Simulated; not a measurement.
# H-type WSSe bilayer (3R stacking) in a perpendicular field, part 2 of 2

What dipole does a perpendicular field induce in the H-type WSSe bilayer (3R stacking), and does the gap follow? A positive field points along +c.

Plane-wave DFT, PBE-D4, built-in PAW (set soft_1); PAW set soft_1 (the session's first sound run).

So far. Step 11 (Same geometry, cutoff 420 eV, functional LDA (run 2)): The dipole is -0.114 e·Å. Step 12 (Response at this level): The induced dipole is that of a conductor 10.80 Å thick.

### Step 13. Same geometry, cutoff 420 eV, functional PBE

This step: plane-wave DFT, PBE, built-in PAW (set soft_1); PAW set soft_1.

The geometry is kept and the functional is PBE; other changes against the main runs: SCF threshold 1.0e-10 → 1.0e-09 eV, k-mesh 18×18×1 → 6×6×1 and no dispersion term, which doesn't act on the electrons.

File input.yaml:

```yaml
crystal:
  lattice:
    - [3.2186729926, 0.0, 0.0]
    - [-1.6093364963, 2.787452578, 0.0]
    - [0.0, 0.0, 27.4790634181]
  atoms:
    - { symbol: Se, position: [0.3333333333, 0.6666666667, 0.3275220797] }
    - { symbol: W, position: [0.0, 0.0, 0.3900730178] }
    - { symbol: S, position: [0.3333333333, 0.6666666667, 0.4460990153] }
    - { symbol: Se, position: [0.6666666667, 0.3333333333, 0.553855162] }
    - { symbol: W, position: [0.3333333333, 0.6666666667, 0.6163449316] }
    - { symbol: S, position: [0.6666666667, 0.3333333333, 0.6724779203] }
kpoints:
  mp_grid: { grid: [6, 6, 1] }
hamiltonian:
  xc: pbe
  pseudopotentials: { kind: paw, paw: { folder: soft_1 } }
scf:
  occupations: { method: fermi_dirac, width: 0.02585 }
  convergence: { dr2_threshold: 1.0e-09 }
efield:
  axis: 3
  dipole_correction: true
  ramp_position: 0.9545
  ramp_width: 0.0855
  amplitude: 0.1
output:
  write_potential: true
  write_density: true
  volumetric_format: npy
```

The run is started by

```
$ dft run input.yaml --threads 4 --pin off --max-ram 6144MiB --backend cpu --events-out ev --progress --plain --runs-dir out
```

It took 2.5 s on 4 threads of Arm Neoverse V2, shared host; peak memory 0.54 GiB.

The dipole is -0.0111 e·Å.

### Step 14. Same geometry, cutoff 420 eV, functional PBE (run 2)

Changes to input.yaml since step 13:

```diff
@@ -25,3 +25,3 @@
   ramp_width: 0.0855
-  amplitude: 0.1
+  amplitude: -0.1
 output:
```

The job ended after 2.5 s (4 threads; peak memory 0.55 GiB; 9.1 s of CPU time).

The dipole is -0.118 e·Å.

### Step 15. Response at this level

This step: plane-wave DFT, PBE, built-in PAW (set soft_1); response to a field along the normal, atoms held; PAW set soft_1.

The induced dipole is that of a conductor 10.76 Å thick.

### Step 16. Same geometry, cutoff 500 eV, functional r2SCAN

This step: plane-wave DFT, r2SCAN, built-in PAW (set soft_1); PAW set soft_1.

The geometry is kept and the functional is r2SCAN; other changes against the main runs: SCF threshold 1.0e-10 → 1.0e-09 eV, cutoff 420 → 500, k-mesh 18×18×1 → 6×6×1 and no dispersion term, which doesn't act on the electrons.

Changes to input.yaml since step 14:

```diff
@@ -15,3 +15,3 @@
 hamiltonian:
-  xc: pbe
+  xc: r2scan
   pseudopotentials: { kind: paw, paw: { folder: soft_1 } }
@@ -25,3 +25,3 @@
   ramp_width: 0.0855
-  amplitude: -0.1
+  amplitude: 0.1
 output:
```

The job ended after 6.8 s (4 threads; peak memory 0.99 GiB; 26 s of CPU time).

The dipole is -0.0117 e·Å.

### Step 17. Same geometry, cutoff 500 eV, functional r2SCAN (run 2)

Changes to input.yaml since step 16:

```diff
@@ -25,3 +25,3 @@
   ramp_width: 0.0855
-  amplitude: 0.1
+  amplitude: -0.1
 output:
```

Run time: 7 s. Hardware: 4 threads; peak memory 0.98 GiB; 27 s of CPU time.

The dipole is -0.117 e·Å.

### Step 18. Response at this level

This step: plane-wave DFT, r2SCAN, built-in PAW (set soft_1); response to a field along the normal, atoms held; PAW set soft_1.

The induced dipole is that of a conductor 10.64 Å thick.

### Step 19. Same geometry, cutoff 420 eV, functional HSE06

This step: plane-wave DFT, HSE06, built-in PAW (set soft_1); PAW set soft_1.

The geometry is kept and the functional is HSE06; other changes against the main runs: SCF threshold 1.0e-10 → 1.0e-09 eV, k-mesh 18×18×1 → 6×6×1 and no dispersion term, which doesn't act on the electrons.

Changes to input.yaml since step 17:

```diff
@@ -15,3 +15,3 @@
 hamiltonian:
-  xc: r2scan
+  xc: hse06
   pseudopotentials: { kind: paw, paw: { folder: soft_1 } }
@@ -25,3 +25,3 @@
   ramp_width: 0.0855
-  amplitude: -0.1
+  amplitude: 0.1
 output:
```

Wall time 30 s (4 threads); peak memory 3.2 GiB; 1.9 min of CPU time.

A gap read on the k-mesh alone can miss the band edges.

The dipole is -0.0155 e·Å.

### Step 20. Same geometry, cutoff 420 eV, functional HSE06 (run 2)

Changes to input.yaml since step 19:

```diff
@@ -25,3 +25,3 @@
   ramp_width: 0.0855
-  amplitude: 0.1
+  amplitude: -0.1
 output:
```

Wall time 30 s (4 threads); peak memory 3.2 GiB.

The dipole is -0.120 e·Å.

### Step 21. Comparing the runs

Times are for 4 threads of Arm Neoverse V2, shared host. Results by setting:

```
no.  functional     field  dipole along the normal (e·Å)   time  memory (GiB)
  1         lda   0.1 V/Å                      -0.007324  2.6 s          0.54
  2         lda  -0.1 V/Å                        -0.1144  2.6 s          0.54
  3         pbe   0.1 V/Å                       -0.01114  2.5 s          0.54
  4         pbe  -0.1 V/Å                        -0.1178  2.5 s          0.55
  5      r2scan   0.1 V/Å                       -0.01171  6.8 s          0.99
  6      r2scan  -0.1 V/Å                        -0.1172    7 s          0.98
  7       hse06   0.1 V/Å                       -0.01546   30 s           3.2
  8       hse06  -0.1 V/Å                        -0.1204   30 s           3.2
```

### Step 22. Response at this level

This step: plane-wave DFT, HSE06, built-in PAW (set soft_1); response to a field along the normal, atoms held; PAW set soft_1.

The induced dipole is that of a conductor 10.59 Å thick.

### Step 23. Varying the input

This step: plane-wave DFT, PBE-D4, built-in PAW (set soft_1).

An input spoilt on purpose, to show how the run answers: it repeats the earlier run at 0.05 V/Å with efield.axis from 3 to 1, and scf.max_iter set to 100.

input.yaml, the sections that differ from step 20:

```yaml
kpoints:
  mp_grid: { grid: [18, 18, 1] }
  band_path:
    path: [[0, 0, 0], [0.5, 0, 0], [0.33333333, 0.33333333, 0], [0, 0, 0]]
    npoints: 16
hamiltonian:
  xc: pbe
  dispersion: d4
  pseudopotentials: { kind: paw, paw: { folder: soft_1 } }
scf:
  occupations: { method: fermi_dirac, width: 0.02585 }
  convergence: { dr2_threshold: 1.0e-10 }
  max_iter: 100
efield:
  axis: 1
  dipole_correction: true
  ramp_position: 0.97
  ramp_width: 0.06
  amplitude: 0.05
# crystal, output: as in step 20
```

Elapsed: 0.33 s, on 4 threads; peak memory 0.57 GiB.

The input was rejected at the start.

The program's message: “Error: efield: ion 1 (W) at fractional coordinate 0.0000 along the field axis lies inside the sawtooth ramp with 2 of the planes that the density is read on at each end, [0.8867, 0.1133] — the ramp mu …”

The fault put into the input: the field along an axis without vacuum.

### Step 24. A changed input

An input spoilt on purpose, to show how the run answers: it repeats the earlier run at 0.05 V/Å with efield.amplitude from 0.05 to 1.5, and scf.max_iter set to 75.

Changes to input.yaml since step 23:

```diff
@@ -24,5 +24,5 @@
   convergence: { dr2_threshold: 1.0e-10 }
-  max_iter: 100
+  max_iter: 75
 efield:
-  axis: 1
+  axis: 3
   dipole_correction: true
@@ -30,3 +30,3 @@
   ramp_width: 0.06
-  amplitude: 0.05
+  amplitude: 1.5
 output:
```

Run time: 25 s. Hardware: 4 threads; peak memory 0.78 GiB; 99 s of CPU time.

| quantity | this run | earlier run | difference |
| --- | --- | --- | --- |
| dipole along the normal (e·Å) | 0.7781 | -0.03818 | 0.82 |

The applied field differs between the two, so the dipoles differ in any case.

In so strong a field the program warns of density in the ramp of the sawtooth; these numbers are not the system's.

### Step 25. Summary of results

| Quantity | Value |
| --- | --- |
| gap without field | 1.07 eV |
| ionisation energy, upper face | 5.63 eV |
| electron affinity, upper face | 4.56 eV |
| step between the vacuum levels | 1.31 eV |
| equivalent conductor thickness, atoms held | 10.8 Å |
| equivalent conductor thickness, LDA | 10.8 Å |
| equivalent conductor thickness, PBE | 10.8 Å |
| equivalent conductor thickness, r2SCAN | 10.6 Å |
| equivalent conductor thickness, HSE06 | 10.6 Å |

What this shows: The induced dipole equals that of a perfect conductor 10.76 Å thick, while the outer atoms lie 9.48 Å apart; an out-of-plane ε follows only once a thickness t is chosen, by 1 − 1/ε = 10.76 Å / t. The two faces differ: the vacuum level above lies 1.31 eV higher than the one below. The gap goes from 1.07 eV to 0.87 eV at 0.3 V/Å. Across the functionals the thickness runs from 10.59 to 10.80 Å; those runs use a coarser k-mesh, so they are to be compared with each other. Semilocal functionals give gaps that are too small, and excitons are not included. Spin-orbit coupling is left out, which matters for the bands of elements this heavy.

[Logs are printed without paths, hosts, clocks, repeated set-up lines and the standing remarks that a program may print on its own settings, such as how far it seeks lower states.]

[Hosts, paths, dates, database ids (printed as entryN), source tags and the programs' standing remarks are cut or masked in the printed files.]

[Maps of the electrostatic potential energy from the program leave out the sawtooth potential of an applied field or a dipole correction, so their vacuum need not be flat; planar profiles and work functions include it.]
